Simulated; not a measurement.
# Photoemission of graphene with a substitutional N in every 14 sites, part 2 of 3

Aim: core-level components, unfolded bands and work function of graphene with a substitutional N in every 14 sites.

DFT, PBE, plane-wave PAW, default files, scalar-relativistic.

So far, work function, upper face (eV): step 2 (the plain sheet) 4.25; step 3 (relaxing the atoms) 3.37.

In doubt: the core-hole state may not be the lowest (step 5), which bears on core levels.

**4. Bands, DOS and potential**

The main run: bands along the zone's path, the projected DOS and the planar potential. The cell holds 7 small cells, so the bands are unfolded.

Input file input.yaml:

```yaml
crystal:
  lattice:
    - [6.1675, 2.1364846711, 0.0]
    - [-4.934, 4.2729693423, 0.0]
    - [0.0, 0.0, 14.071820361]
  atoms:
    - { symbol: "N", position: [0.2371355239, 0.047643358, 0.4996605591], spin: 0.3 }
    - { symbol: C, position: [0.620807057, 0.5253554609, 0.4996615274] }
    - { symbol: C, position: [0.5214745892, 0.9045935075, 0.4996614327], spin: 0.3 }
    - { symbol: C, position: [0.0945551875, 0.6206228549, 0.4996606243], spin: 0.3 }
    - { symbol: C, position: [0.759425313, 0.9536060698, 0.4996644494] }
    - { symbol: C, position: [0.1901893148, 0.2370757272, 0.4996605455], spin: 0.3 }
    - { symbol: C, position: [0.9038007598, 0.38097885, 0.499661035] }
    - { symbol: C, position: [0.4735130646, 0.0945901209, 0.4996593299], spin: 0.3 }
    - { symbol: C, position: [0.9526905055, 0.1902194572, 0.499662212], spin: 0.3 }
    - { symbol: C, position: [0.8097407209, 0.7633028326, 0.4996624327], spin: 0.3 }
    - { symbol: C, position: [0.6641552524, 0.3320911108, 0.4996614005], spin: 0.3 }
    - { symbol: C, position: [0.3311653783, 0.6639697821, 0.4996614029] }
    - { symbol: C, position: [0.0477042629, 0.8112706358, 0.4996590002], spin: 0.3 }
    - { symbol: C, position: [0.3801862901, 0.4750372903, 0.4996612734], spin: 0.3 }
magnetization:
  spin_polarized: true
kpoints:
  mp_grid: { grid: [12, 12, 1] }
scf:
  occupations: { method: fermi_dirac, width: 0.03 }
  n_extra_bands: 12
hamiltonian:
  xc: pbe
  pseudopotentials: { kind: paw }
output:
  forces: true
  write_potential: true
  volumetric_format: []
  efg: { contact_densities: true }
  dos:
    projected: true
    de: 0.05
    e_range: [-30, 12]
    method: { smearing: { sigma: 0.15, scheme: gaussian } }
  eigenstates:
    kpoints:
      - [0.33333333, 0.33333333, 0.0]
      - [0.25, 0.3125, 0.0]
      - [0.16666667, 0.29166667, 0.0]
      - [0.08333333, 0.27083333, 0.0]
      - [0.0, 0.25, 0.0]
      - [-0.08333333, 0.22916667, 0.0]
      # [... 30 more points ...]
      - [0.375, 0.125, 0.0]
      - [0.35416667, 0.22916667, 0.0]
    e_range: [-10.0, 5.0]
    unfold: { supercell_matrix: [[3, 1, 0], [-1, 2, 0], [0, 0, 1]] }
efield:
  axis: 3
  dipole_correction: true
```

The run is started by

```console
$ dft run input.yaml --threads 8 --pin off --max-ram 12288MiB --backend cpu --events-out ev --progress --plain --runs-dir out
```

The job ended after 2 min (8 threads of Arm Neoverse N1, shared host; peak memory 1.9 GiB).

Numbers from this step:

- free energy: -3645.2264 eV
- energy at zero smearing: -3645.2229 eV
- smearing term TS: 0.007018 eV
- Fermi energy: -0.7176 eV
- symmetry operations: 3
- share of occupied states in no projected shell: 0.0058 of the occupied states in the window
- DOS at the Fermi level: 2.066 states/eV/cell
- work function, upper face: 3.422 eV
- work function, lower face: 3.422 eV

A(k,E), total, spin up over k along the path and E. Zero: Fermi level.

Values in eV⁻¹, 12 rows by 16 columns, each cell a mean:
```
0.13 0.41 0.06 0.01 0.01 0.02 0.02 0.02 0.01 0.01 0.01 0.13 0.85 0.78 0.33 0.09
0.44 0.25 0.01 0.01 0.01 0.01 0.01 0.01 0.01 0.01 0.02 0.05 0.15 0.24 0.69 0.39
0.90 0.02 0.00 0.00 0.00 0.01 0.01 0.01 0.01 0.00 0.00 0.01 0.02 0.02 0.04 0.99
0.55 0.18 0.01 0.00 0.01 0.01 0.01 0.01 0.01 0.01 0.00 0.01 0.03 0.08 0.44 0.53
0.07 0.46 0.02 0.01 0.01 0.02 0.03 0.02 0.01 0.01 0.01 0.08 0.29 0.66 0.49 0.03
0.02 0.36 0.15 0.02 0.02 0.06 0.60 0.23 0.03 0.02 0.05 0.46 0.70 0.24 0.08 0.03
0.03 0.04 0.53 0.09 0.09 1.13 1.44 1.62 0.62 0.06 0.12 0.43 0.03 0.05 0.01 0.02
0.01 0.02 0.25 0.32 0.52 0.81 0.07 0.21 0.87 0.48 0.62 0.11 0.05 0.02 0.02 0.01
0.01 0.02 0.10 0.75 1.00 0.16 0.07 0.10 0.51 0.95 0.87 0.23 0.13 0.04 0.02 0.01
0.01 0.02 0.08 0.69 0.93 0.12 0.03 0.04 0.31 0.75 0.33 0.69 0.64 0.25 0.02 0.01
0.04 0.02 0.32 0.69 0.56 0.80 0.54 0.70 0.75 0.49 0.12 0.10 0.26 0.48 0.07 0.05
0.03 0.11 0.51 0.39 0.07 0.09 0.42 0.24 0.07 0.32 0.16 0.04 0.02 0.25 0.27 0.02
```
Columns: k along the path (Å⁻¹) from 0 to 4.02; rows upwards: E (eV) from -9.7 to 1.13.

A(k,E), total, spin dn over k along the path and E. Zero: Fermi level.

Values in eV⁻¹, 12 rows by 16 columns, each cell a mean:
```
0.13 0.41 0.06 0.01 0.01 0.02 0.02 0.02 0.01 0.01 0.01 0.13 0.85 0.78 0.33 0.09
0.44 0.25 0.01 0.01 0.01 0.01 0.01 0.01 0.01 0.01 0.02 0.05 0.15 0.24 0.69 0.39
0.90 0.02 0.00 0.00 0.00 0.01 0.01 0.01 0.01 0.00 0.00 0.01 0.02 0.02 0.04 0.99
0.55 0.18 0.01 0.00 0.01 0.01 0.01 0.01 0.01 0.01 0.00 0.01 0.03 0.08 0.44 0.53
0.07 0.46 0.02 0.01 0.01 0.02 0.03 0.02 0.01 0.01 0.01 0.08 0.29 0.66 0.49 0.03
0.02 0.36 0.15 0.02 0.02 0.06 0.60 0.23 0.03 0.02 0.05 0.46 0.70 0.24 0.08 0.03
0.03 0.04 0.53 0.09 0.09 1.13 1.44 1.62 0.62 0.06 0.12 0.43 0.03 0.05 0.01 0.02
0.01 0.02 0.25 0.32 0.52 0.81 0.07 0.21 0.87 0.48 0.62 0.11 0.05 0.02 0.02 0.01
0.01 0.02 0.10 0.75 1.00 0.16 0.07 0.10 0.51 0.95 0.87 0.23 0.13 0.04 0.02 0.01
0.01 0.02 0.08 0.69 0.93 0.12 0.03 0.04 0.31 0.75 0.33 0.69 0.64 0.25 0.02 0.01
0.04 0.02 0.32 0.69 0.56 0.80 0.54 0.70 0.75 0.49 0.12 0.10 0.26 0.48 0.07 0.05
0.03 0.11 0.51 0.39 0.07 0.09 0.42 0.24 0.07 0.32 0.16 0.04 0.02 0.25 0.27 0.02
```
Columns: k along the path (Å⁻¹) from 0 to 4.02; rows upwards: E (eV) from -9.7 to 1.13.

Peaks of A(k,E) at the labelled points: for each region the eleven nearest the zero at most, each over 6 % of that point's highest, less those above the energy where the solved bands run out; weight and spread sum the levels within three half widths or 0.3 eV, so near peaks share levels. Peaks of the spectral function:

| point | weight on | E (eV) | A (1/eV) | weight near the peak | rms spread of levels (eV) |
| --- | --- | --- | --- | --- | --- |
| K | total | -1.36 | 7.232 | 1.753 | 0 |
| K | total | -0.96 | 8.162 | 1.986 | 0 |
| K | total | 1.06 | 0.587 | 0.143 | 0 |
| Γ | total | -8.86 | 7.422 | 1.905 | 0.029 |
| Γ | total | -4.3 | 15.44 | 3.883 | 0.002 |
| M | total | -8.36 | 1.937 | 0.49 | 0.019 |
| M | total | -7.58 | 4.623 | 1.159 | 0.004 |
| M | total | -7 | 0.501 | 0.109 | 0.061 |
| M | total | -6.66 | 0.655 | 0.165 | 0.064 |
| M | total | -3.58 | 6.127 | 1.534 | 0 |
| M | total | -2.88 | 1.633 | 0.394 | 0 |
| M | total | -0.04 | 1.11 | 0.258 | 0 |
| M | total | 0.68 | 6.63 | 1.706 | 0.011 |

The DOS has structure finer than the step of the table below, so its rows give means over 1 eV, whole bins alone (the curve runs from -24.1 to 5.08 eV). Peaks (eV: height): total -22.1: 6.83, -8.4: 6.16, -7.0: 7.02, 4.9: 6.52; C 2p -8.5: 4.55, -7.7: 5.15, -7.0: 6.41, -5.3: 4.88; N 2p -13.7: 0.320, -11.2: 0.379, -8.3: 1.35, -6.2: 0.394; C 2s -22.1: 2.41, -19.4: 4.33, -17.6: 1.97, -15.6: 1.73; N 2s -22.1: 2.82.

DOS against E, zero at the Fermi level; means over each step; values in states/eV/cell:

| E (eV) | total | C 2p | N 2p | C 2s | N 2s |
| --- | --- | --- | --- | --- | --- |
| -23 | 0.00696 | 0.00134 | 0 | 0.00271 | 0.00281 |
| -22 | 1.99 | 0.435 | 1.1e-4 | 0.710 | 0.820 |
| -21 | 0 | 0 | 0 | 0 | 0 |
| -20 | 0.669 | 0.119 | 0.0204 | 0.509 | 0.00948 |
| -19 | 2.42 | 0.540 | 0.0637 | 1.72 | 0.0498 |
| -18 | 2.39 | 0.769 | 0.124 | 1.43 | 0.0314 |
| -17 | 2.14 | 0.796 | 0.113 | 1.16 | 0.0372 |
| -16 | 2.55 | 1.01 | 0.119 | 1.35 | 0.0379 |
| -15 | 1.77 | 0.752 | 0.123 | 0.866 | 0.0138 |
| -14 | 2.62 | 1.47 | 0.244 | 0.843 | 0.0269 |
| -13 | 2.38 | 1.38 | 0.197 | 0.754 | 0.0201 |
| -12 | 2.24 | 1.38 | 0.244 | 0.582 | 0.0148 |
| -11 | 2.65 | 1.87 | 0.252 | 0.491 | 0.0160 |
| -10 | 2.73 | 2.05 | 0.221 | 0.423 | 0.0167 |
| -9 | 4.12 | 3.21 | 0.490 | 0.357 | 0.0109 |
| -8 | 5.20 | 4.31 | 0.550 | 0.268 | 0.0102 |
| -7 | 5.61 | 5.11 | 0.258 | 0.165 | 0.00832 |
| -6 | 4.02 | 3.66 | 0.231 | 0.0934 | 0.00460 |
| -5 | 4.36 | 4.08 | 0.216 | 0.0381 | 0.00222 |
| -4 | 3.02 | 2.83 | 0.174 | 0.00234 | 7.7e-5 |
| -3 | 2.15 | 2.08 | 0.0661 | 0 | 0 |
| -2 | 0.918 | 0.875 | 0.0383 | 0 | 0 |
| -1 | 0.255 | 0.238 | 0.0156 | 0 | 0 |
| 0 | 1.47 | 1.27 | 0.171 | 0 | 0 |
| 1 | 2.89 | 2.65 | 0.144 | 0 | 0 |
| 2 | 1.83 | 1.55 | 0.0421 | 0.00155 | 4.6e-4 |
| 3 | 3.48 | 1.61 | 0.0500 | 0.00675 | 0.00756 |
| 4 | 5.21 | 1.21 | 0.0292 | 0.0127 | 0.0180 |

This run's widths, added to any smearing of the DOS itself: Gaussian 0.2 eV, Lorentzian 0.2 eV plus 0.08 an eV of depth. Intensity against binding energy, zero at the Fermi level; values in % of the maximum within 13 eV:

| binding energy (eV) | 21.2 eV | 100 eV | 1486.7 eV | 9251.7 eV |
| --- | --- | --- | --- | --- |
| 0 | 19.4 | 19.2 | 3.80 | 2.10 |
| 2 | 21.9 | 20.6 | 4.57 | 2.86 |
| 4 | 61.6 | 57.0 | 10.5 | 5.52 |
| 6 | 81.0 | 79.3 | 25.4 | 19.3 |
| 8 | 88.4 | 97.2 | 48.1 | 41.5 |
| 10 | 47.1 | 69.5 | 65.5 | 63.1 |
| 12 | - | 64.5 | 84.7 | 83.9 |
| 14 | - | 68.5 | 110 | 110 |
| 16 | - | 74.3 | 146 | 149 |
| 18 | - | 71.4 | 152 | 156 |
| 20 | - | 42.8 | 100 | 104 |
| 22 | - | 37.2 | 105 | 115 |
| 24 | - | 10.5 | 27.7 | 30.1 |

Maxima picked by a test of local sharpness, so broad peaks and shoulders can be missing; peaks within 0.45 eV of a curve's cut are left out. Valence peaks, by row:

| photon energy (eV) | binding energy (eV) | height (% of the maximum within 13 eV) | main shell | its share (%) |
| --- | --- | --- | --- | --- |
| 21.2 | 7 | 100 | C 2p | 93.19 |
| 21.2 | 5.2 | 82.62 | C 2p | 94.64 |
| 21.2 | 0.15 | 26.32 | C 2p | 88.87 |
| 100 | 22.05 | 37.36 | C 2s | 45.57 |
| 100 | 16.4 | 74.96 | C 2s | 71.42 |
| 100 | 13.7 | 69.08 | C 2s | 55.22 |
| 100 | 8.35 | 99.92 | C 2p | 63.35 |
| 100 | 7.05 | 100 | C 2p | 78.74 |
| 100 | 5.2 | 77.53 | C 2p | 85.06 |
| 100 | 0.15 | 25.63 | C 2p | 77.12 |
| 1487 | 22.1 | 105.5 | N 2s | 57.89 |
| 1487 | 17.65 | 154.3 | C 2s | 92.43 |
| 1487 | 0.15 | 4.545 | C 2p | 44.18 |
| 9252 | 22.1 | 115.5 | N 2s | 60.96 |
| 9252 | 17.65 | 157.7 | C 2s | 92.61 |

From the Fermi level. Planar mean, electrostatic potential against z:

| z (Å) | planar mean, electrostatic potential (eV) |
| --- | --- |
| 0.00 | 3.42 |
| 0.44 | 3.42 |
| 0.73 | 3.42 |
| 1.17 | 3.42 |
| 1.47 | 3.42 |
| 1.91 | 3.42 |
| 2.20 | 3.42 |
| 2.64 | 3.42 |
| 3.08 | 3.42 |
| 3.37 | 3.42 |
| 3.81 | 3.42 |
| 4.10 | 3.42 |
| 4.54 | 3.41 |
| 4.84 | 3.39 |
| 5.28 | 3.25 |
| 5.72 | 2.64 |
| 6.01 | 1.24 |
| 6.45 | -7.05 |
| 6.74 | -21.4 |
| 7.18 | -27.0 |
| 7.48 | -13.5 |
| 7.92 | -0.0979 |
| 8.21 | 2.15 |
| 8.65 | 3.15 |
| 9.09 | 3.36 |
| 9.38 | 3.40 |
| 9.82 | 3.42 |
| 10.11 | 3.42 |
| 10.55 | 3.42 |
| 10.85 | 3.42 |
| 11.29 | 3.42 |
| 11.73 | 3.42 |
| 12.02 | 3.42 |
| 12.46 | 3.42 |
| 12.75 | 3.42 |
| 13.19 | 3.42 |
| 13.49 | 3.42 |
| 13.93 | 3.42 |

The intensity has structure finer than the step of the table below, so its rows give means over 1 eV, whole bins alone (the curve runs from -24.1 to 1.38 eV). Peaks (eV: height): N K -8.4: 99.9, -0.1: 26.7; N K, E along x -9.2: 59.3; N K, E along y -9.2: 59.3; N K, E along z -8.4: 202, -6.5: 108, -3.7: 81.9, -0.1: 72.8; C K -7.0: 100.0, -0.1: 28.1.

Shapes are the site's partial DOS without matrix elements, which overweights lines from ligand s bands. The intensity by emission energy less the core level's binding energy, zero at the Fermi level; means over each step; 7 of 8 lines; values in % of the unpolarised maximum:

| emission energy less the core level's binding energy (eV) | N K | N K, E along x | N K, E along y | N K, E along z | C K | C K, E along x | C K, E along y |
| --- | --- | --- | --- | --- | --- | --- | --- |
| -23 | 1.19 | 1.64 | 1.64 | 0.291 | 2.90 | 4.25 | 4.25 |
| -22 | 1.71 | 2.39 | 2.39 | 0.332 | 4.40 | 6.48 | 6.48 |
| -21 | 2.85 | 4.08 | 4.08 | 0.384 | 3.94 | 5.77 | 5.77 |
| -20 | 5.95 | 8.70 | 8.70 | 0.448 | 5.97 | 8.79 | 8.79 |
| -19 | 10.2 | 15.0 | 15.0 | 0.530 | 9.90 | 14.7 | 14.7 |
| -18 | 15.3 | 22.6 | 22.6 | 0.638 | 13.7 | 20.3 | 20.3 |
| -17 | 18.4 | 27.2 | 27.2 | 0.783 | 16.7 | 24.8 | 24.8 |
| -16 | 20.1 | 29.6 | 29.6 | 0.985 | 18.8 | 27.9 | 27.9 |
| -15 | 24.0 | 35.4 | 35.4 | 1.28 | 20.4 | 30.2 | 30.2 |
| -14 | 31.4 | 46.3 | 46.3 | 1.73 | 25.8 | 38.2 | 38.2 |
| -13 | 33.8 | 49.5 | 49.5 | 2.50 | 28.7 | 42.3 | 42.3 |
| -12 | 38.2 | 55.4 | 55.4 | 3.95 | 31.4 | 46.0 | 46.0 |
| -11 | 39.9 | 56.2 | 56.2 | 7.33 | 37.7 | 54.8 | 54.8 |
| -10 | 43.5 | 55.5 | 55.5 | 19.5 | 46.2 | 65.1 | 65.1 |
| -9 | 72.9 | 57.1 | 57.1 | 104 | 63.9 | 77.3 | 77.3 |
| -8 | 73.4 | 39.8 | 39.8 | 141 | 83.7 | 96.3 | 96.3 |
| -7 | 47.6 | 24.8 | 24.8 | 93.2 | 96.4 | 97.0 | 97.0 |
| -6 | 39.9 | 18.4 | 18.4 | 83.1 | 81.1 | 71.0 | 71.0 |
| -5 | 34.5 | 15.8 | 15.8 | 71.9 | 78.8 | 57.3 | 57.3 |
| -4 | 29.4 | 6.86 | 6.86 | 74.4 | 62.1 | 18.7 | 18.7 |
| -3 | 15.1 | 2.11 | 2.11 | 41.2 | 45.7 | 4.70 | 4.70 |
| -2 | 8.19 | 1.37 | 1.37 | 21.8 | 21.6 | 2.70 | 2.70 |
| -1 | 5.32 | 1.02 | 1.02 | 13.8 | 9.12 | 1.86 | 1.86 |
| 0 | 13.5 | 0.810 | 0.810 | 35.7 | 15.0 | 1.39 | 1.39 |

Sums over each group's atoms; left-over states aren't shared out by site. Site centres, by row:

| group | element | shell | occupied states | centre of occupied part (eV) | centre up to the window's top (eV) |
| --- | --- | --- | --- | --- | --- |
| centre | N | 2s | 1.133 | -20.13 | -18.35 |
| centre | N | 2p | 3.841 | -9.765 | -8.732 |
| centre | C | 2s | 2.718 | -16.24 | -15.98 |
| centre | C | 2p | 8.939 | -9.099 | -6.867 |
| next shell | C | 2s | 8.142 | -15.49 | -15.36 |
| next shell | C | 2p | 27.63 | -8.255 | -6.44 |
| far | C | 2s | 0.9093 | -15.39 | -15.28 |
| far | C | 2p | 3.049 | -8.216 | -6.376 |

Window up to 5.1 eV. Shell moments, by row:

| element | shell | occupied states an atom | centre of occupied part (eV) | rms width of occupied part (eV) | centre up to the window's top (eV) | rms width up to the window's top (eV) |
| --- | --- | --- | --- | --- | --- | --- |
| N | 2s | 1.133 | -20.13 | 3.842 | -18.35 | 7.392 |
| N | 2p | 3.841 | -9.765 | 4.25 | -8.732 | 5.231 |
| C | 2s | 0.9054 | -15.65 | 3.752 | -15.5 | 4.141 |
| C | 2p | 3.047 | -8.443 | 4.42 | -6.534 | 5.776 |

Broadened DOS, unweighted empty DOS against E, zero at the Fermi level; read off at these points:

E (eV), broadened DOS, unweighted empty DOS (states/eV/cell) and a bar:
```
    -0.93       0.00 
    -0.62       0.00 
    -0.42       0.05 
    -0.12       0.46 ##
    -0.03       0.70 ###
     0.07       0.95 #####
     0.38       1.82 #########
     0.57       2.70 #############
     0.78       3.18 ################
     0.88       3.11 ###############
     1.18       2.49 ############
     1.38       2.21 ###########
     1.68       1.84 #########
     1.88       1.78 #########
     2.17       1.90 #########
     2.38       2.33 ###########
     2.67       3.04 ###############
     2.98       3.31 ################
     3.17       3.64 ##################
     3.48       4.05 ####################
     3.67       4.34 #####################
     3.98       5.14 #########################
     4.17       5.74 ############################
     4.47       6.15 ##############################
```

The spectra weight each projected shell by its atomic cross section (Dirac–Hartree–Slater) and angular factor, for linear light with the analyser at 0° from the polarisation. Broadening, on top of any smearing of the DOS itself: a Gaussian of 0.2 eV and a Lorentzian of 0.2 eV plus 0.08 times the binding energy (full widths), Fermi edge at 300 K. Each atom is damped by exp[−depth/(λ cos θ)], θ = 60° from the normal, λ from the universal curve. Curves are cut 10 eV under the photon energy, above any shell that the free atom's threshold puts out of reach, or at the lower edge of the window: 11.2 eV at 21.2 eV, 24.1 eV at 100 eV, 24.1 eV at 1486.7 eV and 24.1 eV at 9251.7 eV. Dipole terms alone, which is rough above 3 keV; no background, satellites or final-state effects.

How the area divides among the shells (%):

| shell | 21.2 eV | 100 eV | 1486.7 eV | 9251.7 eV |
| --- | --- | --- | --- | --- |
| N 2s | 0.0 | 4.7 | 14.1 | 16.3 |
| N 2p | 7.6 | 9.8 | 1.1 | 0.2 |
| C 2s | 1.4 | 38.7 | 81.0 | 83.1 |
| C 2p | 91.0 | 46.9 | 3.8 | 0.5 |

States with weight above 0.08 nearest the zero at K of the zone, within the window kept, -10.0 to 1.1 eV (levels that the program groups as degenerate share a row):

| E (eV) | weight, total | spin |
| --- | --- | --- |
| -1.35 | 0.88 | down |
| -1.35 | 0.88 | up |
| -0.96 | 0.99 | down |
| -0.96 | 0.99 | up |

States with weight above 0.08 nearest the zero at Γ of the zone, within the window kept, -10.0 to 1.1 eV (levels that the program groups as degenerate share a row):

| E (eV) | weight, total | spin |
| --- | --- | --- |
| -8.86 | 0.93 | down |
| -8.86 | 0.93 | up |
| -4.30 | 1.94 | down |
| -4.30 | 1.94 | up |

States with weight above 0.08 nearest the zero at M of the zone, within the window kept, -10.0 to 1.1 eV (levels that the program groups as degenerate share a row):

| E (eV) | weight, total | spin |
| --- | --- | --- |
| -7.57 | 0.58 | down |
| -7.57 | 0.58 | up |
| -3.58 | 0.77 | down |
| -3.58 | 0.77 | up |
| -2.89 | 0.20 | down |
| -2.89 | 0.20 | up |
| -0.04 | 0.13 | down |
| -0.04 | 0.13 | up |
| 0.69 | 0.83 | down |
| 0.69 | 0.83 | up |

The largest force component on a free atom is 0.017 eV/Å, so the atoms are at rest for these settings too. The work function differs by 0.06 eV from that of the relaxation's coarser mesh, a measure of the mesh error. The starting moments died away, so the state found is non-magnetic. At the Fermi level the DOS is 2.07 states/eV a cell, and on the broadened curves C 2p holds 85 % of the total there.

**5. Core holes**

XPS shifts tell sites apart. Each chosen atom gets a core hole in a self-consistent pass of its own.

Input file input.yaml:

```yaml
crystal:
  lattice:
    - [6.1675, 2.1364846711, 0.0]
    - [-4.934, 4.2729693423, 0.0]
    - [0.0, 0.0, 14.071820361]
  atoms:
    - { symbol: N_h, position: [0.2371355239, 0.047643358, 0.4996605591], spin: 0.3 }
    - { symbol: C, position: [0.620807057, 0.5253554609, 0.4996615274] }
    - { symbol: C_h, position: [0.5214745892, 0.9045935075, 0.4996614327], spin: 0.3 }
    - { symbol: C, position: [0.0945551875, 0.6206228549, 0.4996606243], spin: 0.3 }
    - { symbol: C, position: [0.759425313, 0.9536060698, 0.4996644494] }
    - { symbol: C_h, position: [0.1901893148, 0.2370757272, 0.4996605455], spin: 0.3 }
    - { symbol: C_h, position: [0.9038007598, 0.38097885, 0.499661035] }
    - { symbol: C, position: [0.4735130646, 0.0945901209, 0.4996593299], spin: 0.3 }
    - { symbol: C, position: [0.9526905055, 0.1902194572, 0.499662212], spin: 0.3 }
    - { symbol: C, position: [0.8097407209, 0.7633028326, 0.4996624327], spin: 0.3 }
    - { symbol: C, position: [0.6641552524, 0.3320911108, 0.4996614005], spin: 0.3 }
    - { symbol: C, position: [0.3311653783, 0.6639697821, 0.4996614029] }
    - { symbol: C, position: [0.0477042629, 0.8112706358, 0.4996590002], spin: 0.3 }
    - { symbol: C, position: [0.3801862901, 0.4750372903, 0.4996612734], spin: 0.3 }
magnetization:
  spin_polarized: true
kpoints:
  mp_grid: { grid: [12, 12, 1] }
scf:
  occupations: { method: fermi_dirac, width: 0.03 }
  n_extra_bands: 12
hamiltonian:
  xc: pbe
  pseudopotentials: { kind: paw }
output:
  forces: true
  write_potential: true
  volumetric_format: []
  core_levels: { shells: { C_h: "1s", N_h: "1s" }, counted_from: fermi_level }
efield:
  axis: 3
  dipole_correction: true
```

Run time: 14 min. Hardware: 8 threads; peak memory 2.9 GiB; 1.8 h of CPU time.

This step gave:

```yaml
symmetry_operations: 1
```

Each level is the free energy with the hole less that without it. The electron goes to the Fermi level, so the difference is a binding energy from E_F. The hole's nearest image is 6.5 Å away.

| atom | region | shell | level (eV) | shift (eV) | potential at nucleus, shift (V) | j lines (eV) | doubts |
| --- | --- | --- | --- | --- | --- | --- | --- |
| N1 | centre | 1s | 399.94 | - | +0.00 | - | seeded moment not kept, stability check not made |
| C3 | next shell | 1s | 284.11 | +0.03 | -0.04 | - | seeded moment not kept, stability check not made |
| C6 | centre | 1s | 284.66 | +0.58 | +0.97 | - | seeded moment not kept, stability check not made |
| C7 | far | 1s | 284.08 | +0.00 | +0.00 | - | stability check not made |

Shifts count from the last listed atom of each element. A higher potential at the nucleus binds core electrons more tightly, so that column is a rough initial-state shift.

The C 1s lines of the listed atoms alone (other atoms of the cell aren't counted), as Gaussians 0.8 eV wide, no depth weighting. The intensity by C 1s level; read off at these points:

| C 1s level (eV) | intensity (%) |
| --- | --- |
| 282.6 | 0.00550 |
| 282.7 | 0.0191 |
| 282.8 | 0.0613 |
| 282.9 | 0.180 |
| 283.0 | 0.484 |
| 283.1 | 1.20 |
| 283.2 | 2.71 |
| 283.3 | 5.63 |
| 283.4 | 10.7 |
| 283.5 | 18.8 |
| 283.6 | 30.3 |
| 283.7 | 44.8 |
| 283.8 | 61.1 |
| 283.9 | 76.9 |
| 284.0 | 89.8 |
| 284.1 | 97.7 |
| 284.2 | 100.0 |
| 284.3 | 97.1 |
| 284.4 | 90.4 |
| 284.5 | 81.5 |
| 284.6 | 71.5 |
| 284.7 | 60.9 |
| 284.8 | 49.9 |
| 284.9 | 39.0 |
| 285.0 | 28.7 |
| 285.1 | 19.8 |
| 285.2 | 12.7 |
| 285.3 | 7.49 |
| 285.4 | 4.08 |
| 285.5 | 2.04 |
| 285.6 | 0.943 |
| 285.7 | 0.399 |
| 285.8 | 0.155 |
| 285.9 | 0.0552 |
| 286.0 | 0.0180 |
| 286.1 | 0.00539 |

No moment survives the cycle: this start ends non-magnetic.

[end of part 2 of 3]

[Logs are printed without paths, hosts, clocks, repeated set-up lines and the standing remarks that a program may print on its own settings, such as how far it seeks lower states.]

[Hosts, paths, dates, database ids (printed as entryN), source tags and the programs' standing remarks are cut or masked in the printed files.]

[Maps of the electrostatic potential energy from the program leave out the sawtooth potential of an applied field or a dipole correction, so their vacuum need not be flat; work functions include it.]
